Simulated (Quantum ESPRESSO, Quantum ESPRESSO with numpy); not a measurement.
## MgO: Seebeck coefficient, 600 K against p-type doping, fitted and tested on a withheld row

System: MgO, 1 Mg and 1 O in the cell, space group Fm-3m. Cell as run: a = 2.980, b = 2.980, c = 2.980 Å, angles 60.0, 60.0, 60.0°, 2 atoms. From the study “Carriers in MgO”.

Method: DFT PBEsol, scalar-relativistic, plane waves, GBRV ultrasoft pseudopotentials (Quantum ESPRESSO 7.5). Settings shared by all rows: cutoff 45 Ry. Semilocal functionals usually give gaps that are too small, and light masses that are too light along with them. Without spin–orbit coupling the valence top is threefold; the coupling would split off one band and change the heavy-hole masses.

Mean of the diagonal.

Computed values, one withheld:

```csv
p-type doping (cm⁻³),"Seebeck coefficient, 600 K (μV/K)"
1.000e17,998.6
1.000e18,800.2
3.000e18,705.6
1.000e19,?
3.000e19,507.4
1.000e20,404.3
3.000e20,311.3
1.000e21,213.5
```

Q: What Seebeck coefficient, 600 K should the row at p-type doping = 1.000e19 cm⁻³ hold? Fit a suitable law to the other rows.

**Law.** For a non-degenerate semiconductor the Seebeck coefficient moves by (k/e) ln 10 = 198 μV/K for each decade of carriers, a straight line in log10 n. Only rows with |S| over 200 μV/K (a picked bound, near the onset of degeneracy) and past any maximum of |S| are used. In symbols, S = c0 + c1 log10 n, with Seebeck coefficient, 600 K in μV/K.

**Fit.** Least squares on 7 rows: the means are 19.2044 for log10 n and 562.986 for the value; the sums about the means are Sxx = 12.39 and Sxy = -2438.94. So c1 = Sxy/Sxx = -196.847 and c0 = 562.986 − c1 × 19.2044 = 4343.32.

```csv
p-type doping (cm⁻³),log10 n,computed,fit,computed − fit
1.000e17,17,998.6,996.92,1.68
1.000e18,18,800.2,800.07,0.13
3.000e18,18.477,705.6,706.18,-0.58
3.000e19,19.477,507.4,509.33,-1.93
1.000e20,20,404.3,406.38,-2.08
3.000e20,20.477,311.3,312.48,-1.18
1.000e21,21,213.5,209.53,3.97
```

The slope is -197 μV/K a decade, 99 % of the non-degenerate 198.

**Prediction.** At p-type doping = 1.000e19 cm⁻³, log10 n = 19, so the law predicts 603.23 μV/K. The computed value is 601.9 μV/K, 1.33 below the prediction (0.2 % of it). The row lies between fitted rows, so this is an interpolation. The miss is smaller than the rms residual of the fit, 2.01.

Wall times in the study that this comes from, which may hold more runs than are used here (Quantum ESPRESSO's pw.x, PBEsol, MgO, 2 atoms, cutoff 45 Ry), all on 8 MPI ranks of Arm Neoverse V1, shared host:

| run | k-mesh | dense mesh | runs | wall time |
| --- | --- | --- | --- | --- |
| SCF | 8×8×8 | – | 2 | 1.5 to 1.6 s each |
| cell relaxation | 8×8×8 | – | 1 | 3.4 s |
| states at fixed density | 18×18×18 | 18×18×18 | 1 | 2.7 s |
| bands at fixed density | – | – | 2 | 1.4 to 1.9 s each |

Each time is that of one step. Some steps read the files of earlier runs, which need not all be listed here.

[Launcher and loader lines and one remark on files are left out of these logs.]

[Logs are printed without paths, hosts, clocks, repeated set-up lines and the standing remarks that a program may print on its own settings, such as how far it seeks lower states.]

[Hosts, paths, dates, database ids (printed as entryN), source tags and the programs' standing remarks are cut or masked in the printed files.]
